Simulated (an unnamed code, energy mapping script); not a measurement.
## GdP in the rock-salt structure: exchange couplings from total energies (isotropic strain to volume × 0.97)

Wanted: the magnetic order of GdP in the rock-salt structure, its couplings and an estimate of its ordering temperature, by r²SCAN+U (3.9 eV).

Method: r²SCAN with U = 3.9 eV on Gd f, ortho-atomic projectors; plane waves, U on orthogonalised atomic orbitals unless named otherwise, collinear spin, no spin–orbit coupling, in the unnamed code.

### Step 1. The structure

It takes space group Fm-3m (No. 225, cubic). Conventional cell: a = 5.685 Å, b = 5.685 Å, c = 5.685 Å, α = 90.00°, β = 90.00°, γ = 90.00°. Nearest to Gd lie 6 P at 2.84 Å. Nearest to P lie 6 Gd at 2.84 Å. rocksalt prototype, lattice guessed from radii. Farther neighbours are not listed.

Structure file:

```cif
data_structure
_symmetry_space_group_name_H-M 'Fm-3m'
_symmetry_Int_Tables_number 225
_cell_length_a 5.6846
_cell_length_b 5.6846
_cell_length_c 5.6846
_cell_angle_alpha 90.000
_cell_angle_beta 90.000
_cell_angle_gamma 90.000
_cell_volume 183.70
loop_
_atom_site_label
_atom_site_type_symbol
_atom_site_symmetry_multiplicity
_atom_site_Wyckoff_symbol
_atom_site_fract_x
_atom_site_fract_y
_atom_site_fract_z
_atom_site_occupancy
Gd1 Gd 4 a 0.00000 0.00000 0.00000 1
P1 P 4 b 0.50000 0.00000 0.00000 1
```

This cell was built for the study (rocksalt prototype, lattice guessed from radii), not taken from an experiment; the compound need not form in this structure.

The parent cell was relaxed beforehand in the unnamed code under PBE with U = 6.9 eV on Gd f, ortho-atomic projectors, from parallel moments.

This cell differs from the relaxed one by: isotropic strain to volume × 0.97. Atoms follow the cell and are not relaxed.

The U corrects the self-interaction that lets semilocal functionals spread d and f electrons too far. Its value here is typed, not computed.

### Step 2. One set of occupation matrices for all orders

A corrected shell can settle in several orbital fillings. One parallel run, with an occupation width a fifth wider than the orders use, therefore is to supply the occupation matrices. All orders start from them.

input.yaml

```yaml
crystal:
  lattice:
    - [0.0, 2.8423134849, 2.8423134849]
    - [2.8423134849, 0.0, 2.8423134849]
    - [2.8423134849, 2.8423134849, 0.0]
  atoms:
    - { symbol: Gd, position: [0.0, 0.0, 0.0], spin: 7.0 }
    - { symbol: P, position: [0.5, 0.5, 0.5] }
magnetization:
  spin_polarized: true
kpoints:
  mp_grid: { grid: [12, 12, 12] }
hamiltonian:
  xc: r2scan
  hubbard:
    sites: [{ species: Gd, l: f, u_eff: 3.9 }]
    projectors: ortho-atomic
scf:
  occupations: { method: fermi_dirac, width: 0.144 }
output:
  eigenvalues: true
```

The run is started by

```
$ dft run input.yaml --threads 4 --pin off --max-ram 8192MiB --backend cpu --events-out ev --progress --plain --runs-dir out
```

Numbers of over 12 decimals in the logs are rounded to 6 here.

Output:

```text
Engine: dft, aarch64-unknown-linux-gnu
Pseudopotentials: kind: paw
Pseudopotential: Gd, paw, valence charge 18, recommended cutoff 500 eV (meta_gga), Gd.paw
Pseudopotential: P, paw, valence charge 5, recommended cutoff 500 eV (meta_gga), P.paw
Functional definition: r2SCAN
  parameter k0 = 0.174
  parameter k1 = 0.065
  parameter a1 = 4.9479
  exchange = r2scan_x(k0 = k0, k1 = k1, a1 = a1)
  correlation = r2scan_c
Crystal: 2 atoms, lattice volume = 45.925 Å³
Basis set: ecut = 500 eV, 1211 PW (Γ), exchange–correlation on 120×120×120 points (64 copies of the dense FFT grid, shifted against one another)
Bands: 19, of which v1, the nominal top of the filled ones, is band 12 counted from 1 (11 counted from 0)
Symmetry: 48 space group operations
Space group: Fm-3m (ITA 225), of the structure as read, at distance tolerance 3.6e-5 Å
Magnetic group: BNS 225.116 (UNI 1618), of the structure as read, at distance tolerance 3.6e-5 Å
k-points: 72 of 1728
Non-local potential: Gd, projectors of the file, l = 0: 3, l = 1: 2, l = 2: 2, l = 3: 3
Non-local potential: P, projectors of the file, l = 0: 2, l = 1: 2, l = 2: 2
PAW form: soft (Blöchl's): semilocal exchange-correlation on the pseudo side does not see the compensation charge
PAW frozen core: Gd, regenerated for the run's functional (the file was generated under x = pbe(κ = 0.804, μ = 0.219515), c = pbe(β = 0.066725))
PAW frozen core: P, regenerated for the run's functional (the file was generated under x = pbe(κ = 0.804, μ = 0.219515), c = pbe(β = 0.066725))
PAW one-centre angular grid: Gd, 2702 points (default); XC on 224 Gauss nodes
PAW one-centre angular grid: P, 302 points (default); XC on 160 Gauss nodes
Initial density: superposition of atomic densities (chi_scale 0.1, normalization cell, long waves kept (reshape's long-wave potential 0.00 eV rms))
Starting moments: Σ|m| = 7 μB on 1 of 2 sites
Initial wavefunctions: pseudopotential atomic-orbital guess
Functional: x = r2scan, c = r2scan; τ floored in thin density (d = 2e-4 eV/Å³)
SCF iter   1: F=—  HF=-10107.543654 eV  |F-HF|=—  |Δ(HF+E_count)|=         —  Δρ=4.91e-2 (↑2.20e-2 ↓4.91e-2)  dr2=7.50e-1  dr2_τ=1.67e-2  dr2_m=4.17e-1  M=7.006 μB ∫|m|=7.159 μB  β_m=1.00  ethr=3.10e-3  ⟨swp⟩=5.5  Hψ=13072  notcnv=0
Mixer restart at iter 1: flushing history
preconditioner: auto → Kerker (q_TF=auto, 2.431 Å⁻¹)  [metal: Δε(μ)=0.040 eV  Ē_g=13.602 eV  σ=0.144 eV  W_gap=0.07  n_scr=14 (ndim 8)  ℏωp=25.1 eV  f_vac=0.000  D(μ)=0.15/eV (n_scr^D=0)]
spin=Collinear: Kerker preconditioning applied to the charge; magnetization (m = ρ↑ − ρ↓) channel mixes plain (no charge-response kernel on spin).
[...]
SCF iter  12: F=—  HF=-10108.850202 eV  |F-HF|=—  |Δ(HF+E_count)|=   1.00e-6  Δρ=1.92e-5 (↑1.92e-5 ↓8.83e-6)  dr2=2.52e-7  dr2_τ=5.02e-9  dr2_m=2.50e-8  M=7.004 μB ∫|m|=7.268 μB  β_m=1.00  ethr=6.08e-9  ⟨swp⟩=2.0  Hψ=4409  notcnv=0  defer=2  κ⁻¹=1.0e-5(r=8)
SCF iter  13: F=—  HF=-10108.850202 eV  |F-HF|=—  |Δ(HF+E_count)|=   2.73e-7  Δρ=5.40e-6 (↑5.40e-6 ↓4.34e-6)  dr2=1.75e-8  dr2_τ=1.87e-9  dr2_m=2.61e-9  M=7.004 μB ∫|m|=7.268 μB  β_m=1.00  ethr=1.09e-9  ⟨swp⟩=2.4  Hψ=4401  notcnv=0  defer=2  κ⁻¹=2.1e-6(r=8)
SCF iter  14: F=-10108.850202 eV  HF=-10108.850202 eV  |F-HF|=2.90e-8  |Δ(HF+E_count)|=   1.73e-8  Δρ=2.91e-6 (↑2.91e-6 ↓2.75e-6)  dr2=5.89e-9  dr2_τ=5.55e-10  dr2_m=1.02e-10  M=7.004 μB ∫|m|=7.268 μB  ethr=7.59e-11  ⟨swp⟩=3.2  Hψ=11557  notcnv=0
SCF 1 converged in 14 iterations: F = -10108.850202 eV  dr2 = 5.89e-9
[...]
this state was not tested for a lower state beside it, because the mixer in use, unlike msr1, does not test its closes by its own steps (another_mixer; see scf.mixing.algorithm and scf.lower_state_search)
SCF converged after 14 iterations
Magnetization: 7.0042 μB (15.0021 up, 7.9979 down)
Absolute magnetization: 7.2678 μB (∫|ρ↑−ρ↓|, with the PAW one-centre terms)
Spin contamination: 0.0353 ħ² per cell (⟨S²⟩ above its minimum at these occupations)
Per-site moments (μB) at R_I (Å): [(7.027811, 1.172454), (-0.123276, 1.172454)]
Free energy (F): -10108.850202 eV
Harris-Foulkes:  -10108.850202 eV  (|F-HF|=2.90e-8)
Internal energy: -10108.836103 eV  (E = F + TS)
E sigma→0 (E₀):  -10108.843153 eV
Entropy (-TS):   -0.014099 eV (-7.050 meV/atom)
Fermi energy:    11.412068 eV
--- Per-component energies (eV) ---
  E_band       = -37.788898
  E_kinetic    = 476.419049
  E_local      = -2212.061123  (includes V_loc(G=0)·N_el)
  E_nonlocal   = 315.925683
  E_hartree    = 915.201414
  E_xc         = -286.810215
  E_vxc        = -351.299766  (∫ρ·V_xc dr)
  E_hubbard    = 0.093533  (on-site DFT+U / exact-exchange correction)
  E_vhub       = -13.514852  (the Hubbard potential's part of the band-sum identity)
  E_paw        = -7042.801830  (= ΣΔE_a)
  E_vpaw       = -101.584437  (= ΣTr[D̂ρ^β])
  E_aug_tail   = 0.000001  (compensation charges beyond the density's cutoff)
  E_vtau       = 17.925346  (kinetic-family band-sum trace: ∫τ·v_τ [+ j·A + Jᵃ·Aᵃ] dr)
  E_ewald      = -2275.051098
  E_core_change = 0.248483  (= ΣΔE_core)
  E_smearing   = -0.014099  (= −TS)
  E_closure    = -0.000000  (closes the sum)
  Σ components = -10108.850202   (vs F -10108.850202, Δ=0.00e0)
--- Band table (eV; the first three rows and the last of 144) ---
  k-point 0 ↑: bands = [... 8 lower, 4.5307, 4.5982, 4.5982, 4.5982, 11.9995, 11.9995, 11.9995, 12.7632, ... 3 higher]
  k-point 1 ↑: bands = [... 8 lower, 4.5330, 4.5943, 4.5943, 4.5983, 11.2639, 11.4383, 11.4383, 12.9458, ... 3 higher]
  k-point 2 ↑: bands = [... 8 lower, 4.5395, 4.5842, 4.5842, 4.5988, 10.1129, 10.6437, 10.6437, 13.3209, ... 3 higher]
  k-point 71 ↓: bands = [... 8 lower, 14.5175, 14.5175, 15.5245, 15.5326, 15.5326, 15.6179, 15.6261, 16.1286, ... 3 higher]
Occupation matrices written to <dir>
```

Elapsed: 6.4 s, on 4 threads of Arm Neoverse V1, shared host; peak memory 0.61 GiB.

This step gave:

```yaml
final_state: ferromagnetic
electrons_in_the_corrected_shells: 7.027 e
largest_moment: 7.028 μB
```

### Step 3. Order 1: parallel, cell A of 4 atoms

The parallel order is the zero of energy for this cell and mesh.

input.yaml

```yaml
crystal:
  lattice:
    - [0.0, -2.8423134849, -2.8423134849]
    - [-2.8423134849, 0.0, -2.8423134849]
    - [2.8423134849, 2.8423134849, -5.6846269697]
  atoms:
    - { symbol: Gd, position: [0.5, 0.5, 0.5], spin: 7.0 }
    - { symbol: Gd, position: [0.0, 0.0, 0.0], spin: 7.0 }
    - { symbol: P, position: [0.75, 0.75, 0.75] }
    - { symbol: P, position: [0.25, 0.25, 0.25] }
magnetization:
  spin_polarized: true
kpoints:
  mp_grid: { grid: [11, 11, 11] }
hamiltonian:
  xc: r2scan
  hubbard:
    sites:
      - { species: Gd, l: f, u_eff: 3.9 }
      - { site: 0, l: f, u_eff: 3.9, starting_ns: [{ spin: up, occupation_matrix: gd1_major }, { spin: down, occupation_matrix: gd1_minor }] }
      - { site: 1, l: f, u_eff: 3.9, starting_ns: [{ spin: up, occupation_matrix: gd1_major }, { spin: down, occupation_matrix: gd1_minor }] }
    projectors: ortho-atomic
    occupation_matrices:
      gd1_major:
        matrix:
          - [0.998, 0.0, 0.0, 0.0, 0.0, 0.0, 0.0]
          - [0.0, 0.998, 0.0, 0.0, 0.0, 0.0, 0.0]
          - [0.0, 0.0, 0.998, 0.0, 0.0, 0.0, 0.0]
          - [0.0, 0.0, 0.0, 0.999, 0.0, 0.0, 0.0]
          - [0.0, 0.0, 0.0, 0.0, 0.999, 0.0, 0.0]
          - [0.0, 0.0, 0.0, 0.0, 0.0, 0.998, 0.0]
          - [0.0, 0.0, 0.0, 0.0, 0.0, 0.0, 0.998]
      gd1_minor:
        matrix:
          - [0.009, 0.0, 0.0, 0.0, 0.0, 0.0, 0.0]
          - [0.0, 0.005, 0.0, 0.0, 0.0, -0.003, 0.0]
          - [0.0, 0.0, 0.005, 0.0, 0.0, 0.0, 0.003]
          - [0.0, 0.0, 0.0, 0.003, 0.0, 0.0, 0.0]
          - [0.0, 0.0, 0.0, 0.0, 0.001, 0.0, 0.0]
          - [0.0, -0.003, 0.0, 0.0, 0.0, 0.007, 0.0]
          - [0.0, 0.0, 0.003, 0.0, 0.0, 0.0, 0.007]
scf:
  occupations: { method: fermi_dirac, width: 0.12 }
output:
  eigenvalues: true
```

Output:

```text
Warning: crystal.symmetry: narrowed to the stabiliser of the occupation matrices — unitary ops 24 → 8; lowered by the specified shells (site 0, l: f), (site 1, l: f); largest admitted image defect 2.7e-15, smallest excluded 1.0e-3 — at a rounding scale rather than a splitting's, so precision (not physics) most likely lowered the group: (i) a fixed point transcribed at too few decimals — re-emit the block at full precision (to 7 decimals or more, rounded to nearest) from a symmetrised source (a converged report's `n_mat` / `n_mat_spinor`) (of a frozen-density pass: in the run whose state it reads); [rest of the remark cut]
[...]
Crystal: 4 atoms, lattice volume = 91.849 Å³
Basis set: ecut = 500 eV, 2381 PW (Γ), exchange–correlation on 120×120×216 points (64 copies of the dense FFT grid, shifted against one another)
Bands: 36, of which v1, the nominal top of the filled ones, is band 23 counted from 1 (22 counted from 0)
Symmetry: 8 space group operations
k-points: 366 of 1331
[...]
Starting moments: Σ|m| = 14 μB on 2 of 4 sites
[...]
SCF iter   1: F=—  HF=-20217.374750 eV  |F-HF|=—  |Δ(HF+E_count)|=         —  Δρ=5.58e-2 (↑2.20e-2 ↓5.58e-2)  dr2=1.95e0  dr2_τ=4.53e-2  dr2_m=1.01e0  M=14.010 μB ∫|m|=14.324 μB  β_m=1.00  ethr=3.10e-3  ⟨swp⟩=6.2  Hψ=104753  notcnv=0
[...]
SCF iter   5: F=—  HF=-20217.661814 eV  |F-HF|=—  |Δ(HF+E_count)|=   5.40e-2  Δρ=1.79e-3 (↑1.79e-3 ↓8.47e-4)  dr2=2.35e-3  dr2_τ=1.55e-4  dr2_m=4.90e-4  M=14.006 μB ∫|m|=14.538 μB  β_m=1.20  ethr=2.81e-5  ⟨swp⟩=2.0  Hψ=48770  notcnv=0  defer=962
[...]
spin-set hold released at iteration 5 (site moments contracting): the magnetisation degrees of freedom join the quasi-Newton model from the next iteration; the mixer history was flushed
SCF iter   6: F=—  HF=-20217.675872 eV  |F-HF|=—  |Δ(HF+E_count)|=   1.41e-2  Δρ=1.15e-3 (↑1.09e-3 ↓1.15e-3)  dr2=2.59e-3  dr2_τ=3.96e-5  dr2_m=5.18e-6  M=14.006 μB ∫|m|=14.543 μB  β_m=1.20  ethr=5.11e-6  ⟨swp⟩=2.0  Hψ=47896  notcnv=0  defer=962  κ⁻¹=1.0e0(r=1)
[...]
SCF iter  17: F=-20217.696374 eV  HF=-20217.696374 eV  |F-HF|=1.05e-8  |Δ(HF+E_count)|=   1.84e-8  Δρ=4.70e-7 (↑4.70e-7 ↓3.78e-7)  dr2=1.85e-10  dr2_τ=2.32e-11  dr2_m=1.78e-11  M=14.006 μB ∫|m|=14.536 μB  ethr=1.01e-12  ⟨swp⟩=3.0  Hψ=61940  notcnv=0
SCF 1 converged in 17 iterations: F = -20217.696374 eV  dr2 = 1.85e-10
[...]
SCF converged after 17 iterations
Magnetization: 14.0058 μB (30.0029 up, 15.9971 down)
Absolute magnetization: 14.5363 μB (∫|ρ↑−ρ↓|, with the PAW one-centre terms)
[...]
Per-site moments (μB) at R_I (Å): [(7.027662, 1.172454), (7.027662, 1.172454), (-0.124046, 1.172454), (-0.124046, 1.172454)]
Free energy (F): -20217.696374 eV
[...]
Internal energy: -20217.678744 eV  (E = F + TS)
E sigma→0 (E₀):  -20217.687559 eV
Entropy (-TS):   -0.017630 eV (-4.407 meV/atom)
Fermi energy:    11.405216 eV
[...]
--- Specified on-site occupations, and those of the state reported ---
  electrons in the specified blocks: 14.0500 specified, 14.0534 found
  site 0 (l=f) ↓: largest change of an orbital's occupation 0.0006; electrons 0.0370 specified, 0.0375 found; spectral distance 0.0009
[...]
site 0 (l=f) ↑: largest change of an orbital's occupation 0.0006; electrons 6.9880 specified, 6.9892 found; spectral distance 0.0011
[...]
--- Band table (eV; the first three rows and the last of 732) ---
  k-point 0 ↑: bands = [... 19 lower, 4.5974, 4.5974, 4.5974, 4.5999, 4.7182, 6.8989, 9.0435, 9.0435, ... 9 higher]
  k-point 1 ↑: bands = [... 19 lower, 4.5963, 4.5963, 4.5975, 4.5999, 4.6986, 6.9922, 9.0750, 9.0750, ... 9 higher]
  k-point 2 ↑: bands = [... 19 lower, 4.5929, 4.5929, 4.5976, 4.5997, 4.6523, 7.2532, 9.1692, 9.1692, ... 9 higher]
  k-point 365 ↓: bands = [... 19 lower, 15.3477, 15.4490, 15.4648, 15.4917, 15.4985, 15.5206, 15.5246, 15.6248, ... 9 higher]
Occupation matrices written to <dir>
```

The job ended after 2.3 min (4 threads; peak memory 2.7 GiB).

Spin moment in the sphere by atom:

```
atom  spin moment in the sphere (μB)
 Gd1                            7.03
 Gd2                            7.03
  P3                           -0.12
  P4                           -0.12
```

The run ends ferromagnetic.

### Step 4. Compensated +− start in cell A (4 atoms)

This order reverses 6 of the 12 neighbours at 4.02 Å, 6 of the 6 neighbours at 5.68 Å and 12 of the 24 neighbours at 6.96 Å, counted for an average magnetic atom.

input.yaml: that of step 3 with these lines changed.

```diff
@@ -7,3 +7,3 @@
     - { symbol: Gd, position: [0.5, 0.5, 0.5], spin: 7.0 }
-    - { symbol: Gd, position: [0.0, 0.0, 0.0], spin: 7.0 }
+    - { symbol: Gd, position: [0.0, 0.0, 0.0], spin: -7.0 }
     - { symbol: P, position: [0.75, 0.75, 0.75] }
@@ -20,3 +20,3 @@
       - { site: 0, l: f, u_eff: 3.9, starting_ns: [{ spin: up, occupation_matrix: gd1_major }, { spin: down, occupation_matrix: gd1_minor }] }
-      - { site: 1, l: f, u_eff: 3.9, starting_ns: [{ spin: up, occupation_matrix: gd1_major }, { spin: down, occupation_matrix: gd1_minor }] }
+      - { site: 1, l: f, u_eff: 3.9, starting_ns: [{ spin: up, occupation_matrix: gd1_minor }, { spin: down, occupation_matrix: gd1_major }] }
     projectors: ortho-atomic
```

Output:

```text
[...]
Crystal: 4 atoms, lattice volume = 91.849 Å³
Basis set: ecut = 500 eV, 2381 PW (Γ), exchange–correlation on 120×120×216 points (64 copies of the dense FFT grid, shifted against one another)
Bands: 36, of which v1, the nominal top of the filled ones, is band 23 counted from 1 (22 counted from 0)
Symmetry: 4 space group operations
k-points: 366 of 1331
[...]
Starting moments: Σ|m| = 14 μB on 2 of 4 sites
[...]
SCF iter   1: F=—  HF=-20217.388270 eV  |F-HF|=—  |Δ(HF+E_count)|=         —  Δρ=4.26e-2 (↑4.26e-2 ↓4.26e-2)  dr2=1.94e0  dr2_τ=4.74e-2  dr2_m=1.03e0  M=0.000 μB ∫|m|=14.327 μB  β_m=1.00  ethr=3.10e-3  ⟨swp⟩=5.5  Hψ=56271  notcnv=0  defer=40
[...]
SCF iter  16: F=-20217.711892 eV  HF=-20217.711892 eV  |F-HF|=1.36e-9  |Δ(HF+E_count)|=   3.40e-8  Δρ=4.01e-7 (↑4.01e-7 ↓4.01e-7)  dr2=2.62e-10  dr2_τ=1.06e-11  dr2_m=2.84e-11  M=0.000 μB ∫|m|=14.507 μB  ethr=3.82e-12  ⟨swp⟩=4.0  Hψ=40643  notcnv=0
SCF 1 converged in 16 iterations: F = -20217.711892 eV  dr2 = 2.62e-10
[...]
SCF converged after 16 iterations
Magnetization: 0.0000 μB (23.0000 up, 23.0000 down)
Absolute magnetization: 14.5089 μB (∫|ρ↑−ρ↓|, with the PAW one-centre terms)
[...]
Per-site moments (μB) at R_I (Å): [(7.050049, 1.172454), (-7.050049, 1.172454), (-3.7052138421291344e-16, 1.172454), (-1.2547861814832827e-16, 1.172454)]
Free energy (F): -20217.711892 eV
[...]
Internal energy: -20217.693289 eV  (E = F + TS)
E sigma→0 (E₀):  -20217.702590 eV
Entropy (-TS):   -0.018603 eV (-4.651 meV/atom)
Fermi energy:    11.406266 eV
[...]
--- Specified on-site occupations, and those of the state reported ---
  electrons in the specified blocks: 14.0500 specified, 14.0487 found
[...]
--- Band table (eV; the first three rows and the last of 732) ---
  k-point 0 ↑: bands = [... 19 lower, 9.1214, 11.7148, 11.7273, 11.7273, 13.0678, 13.0678, 13.0817, 13.8939, ... 9 higher]
  k-point 1 ↑: bands = [... 19 lower, 9.1502, 11.5184, 11.5894, 11.5894, 13.1186, 13.1186, 13.1631, 14.0430, ... 9 higher]
  k-point 2 ↑: bands = [... 19 lower, 9.2357, 11.0584, 11.2726, 11.2726, 13.2393, 13.2393, 13.3057, 14.4108, ... 9 higher]
  k-point 365 ↓: bands = [... 19 lower, 9.2732, 9.3748, 9.6048, 9.8330, 13.0366, 13.9048, 15.3395, 15.3697, ... 9 higher]
Occupation matrices written to <dir>
```

Run time: 68 s. Hardware: 4 threads; peak memory 2.6 GiB; 4.5 min of CPU time.

Spin moment in the sphere by atom:

| atom | spin moment in the sphere (μB) |
| --- | --- |
| Gd1 | 7.05 |
| Gd2 | -7.05 |
| P3 | 0.00 |
| P4 | 0.00 |

The run ends antiferromagnetic, 7.52 meV a magnetic atom below the parallel order of its cell (energies taken at zero occupation width, not the printed F).

### Step 5. Run 3 (parallel; cell B, 4 atoms)

The parallel order again, as the reference for this cell.

This run holds the same structure in another cell (c 6.962 → 5.685 Å, α 73.2 → 90.0°, β 73.2 → 90.0°, γ 60.0 → 90.0°).

input.yaml: that of step 4 with these lines changed.

```diff
@@ -3,9 +3,9 @@
     - [0.0, -2.8423134849, -2.8423134849]
-    - [-2.8423134849, 0.0, -2.8423134849]
-    - [2.8423134849, 2.8423134849, -5.6846269697]
+    - [0.0, 2.8423134849, -2.8423134849]
+    - [5.6846269697, 0.0, 0.0]
   atoms:
     - { symbol: Gd, position: [0.5, 0.5, 0.5], spin: 7.0 }
-    - { symbol: Gd, position: [0.0, 0.0, 0.0], spin: -7.0 }
-    - { symbol: P, position: [0.75, 0.75, 0.75] }
-    - { symbol: P, position: [0.25, 0.25, 0.25] }
+    - { symbol: Gd, position: [0.0, 0.0, 0.0], spin: 7.0 }
+    - { symbol: P, position: [0.5, 0.5, 0.0] }
+    - { symbol: P, position: [0.0, 0.0, 0.5] }
 magnetization:
@@ -13,3 +13,3 @@
 kpoints:
-  mp_grid: { grid: [11, 11, 11] }
+  mp_grid: { grid: [10, 10, 7] }
 hamiltonian:
@@ -20,3 +20,3 @@
       - { site: 0, l: f, u_eff: 3.9, starting_ns: [{ spin: up, occupation_matrix: gd1_major }, { spin: down, occupation_matrix: gd1_minor }] }
-      - { site: 1, l: f, u_eff: 3.9, starting_ns: [{ spin: up, occupation_matrix: gd1_minor }, { spin: down, occupation_matrix: gd1_major }] }
+      - { site: 1, l: f, u_eff: 3.9, starting_ns: [{ spin: up, occupation_matrix: gd1_major }, { spin: down, occupation_matrix: gd1_minor }] }
     projectors: ortho-atomic
```

Output:

```text
[...]
Crystal: 4 atoms, lattice volume = 91.849 Å³
Basis set: ecut = 500 eV, 2373 PW (Γ), exchange–correlation on 120×120×180 points (64 copies of the dense FFT grid, shifted against one another)
Bands: 36, of which v1, the nominal top of the filled ones, is band 23 counted from 1 (22 counted from 0)
Symmetry: 16 space group operations
k-points: 124 of 700
[...]
k-point 0 ↑: bands = [... 19 lower, 4.5698, 4.5820, 4.5975, 4.5975, 4.5975, 8.8797, 10.7595, 10.9014, ... 9 higher]
  k-point 1 ↑: bands = [... 19 lower, 4.5721, 4.5791, 4.5950, 4.5951, 4.5951, 8.6886, 10.8334, 10.8797, ... 9 higher]
  k-point 2 ↑: bands = [... 19 lower, 4.5711, 4.5807, 4.5879, 4.5884, 4.5884, 8.3657, 9.7554, 10.8424, ... 9 higher]
  k-point 123 ↓: bands = [... 19 lower, 14.9294, 15.5232, 15.5232, 15.5261, 15.5261, 15.5377, 15.5377, 15.6187, ... 9 higher]
Occupation matrices written to <dir>
[key lines of the parts left out:]
SCF converged after 17 iterations
Magnetization: 14.0050 μB (30.0025 up, 15.9975 down)
Free energy (F): -20217.697161 eV
Fermi energy:    11.406287 eV
```

Wall time 52 s (4 threads); peak memory 1.3 GiB.

The run ends ferromagnetic. For each magnetic atom its energy differs from the parallel run of the first cell by -0.58 meV, an error that one common reference would have brought in.

[end of part 1 of 2]

[Logs and program files are shortened in this print: banners, set-up blocks, solver, clock and traceback lines can be left out without a mark of their own.]

[Logs are printed without paths, hosts, clocks, repeated set-up lines and the standing remarks that a program may print on its own settings, such as how far it seeks lower states.]

[Hosts, paths, dates, database ids (printed as entryN), source tags and the programs' standing remarks are cut or masked in the printed files.]

[Where a cell is said to come from a database of computed structures, the database is the Materials Project.]
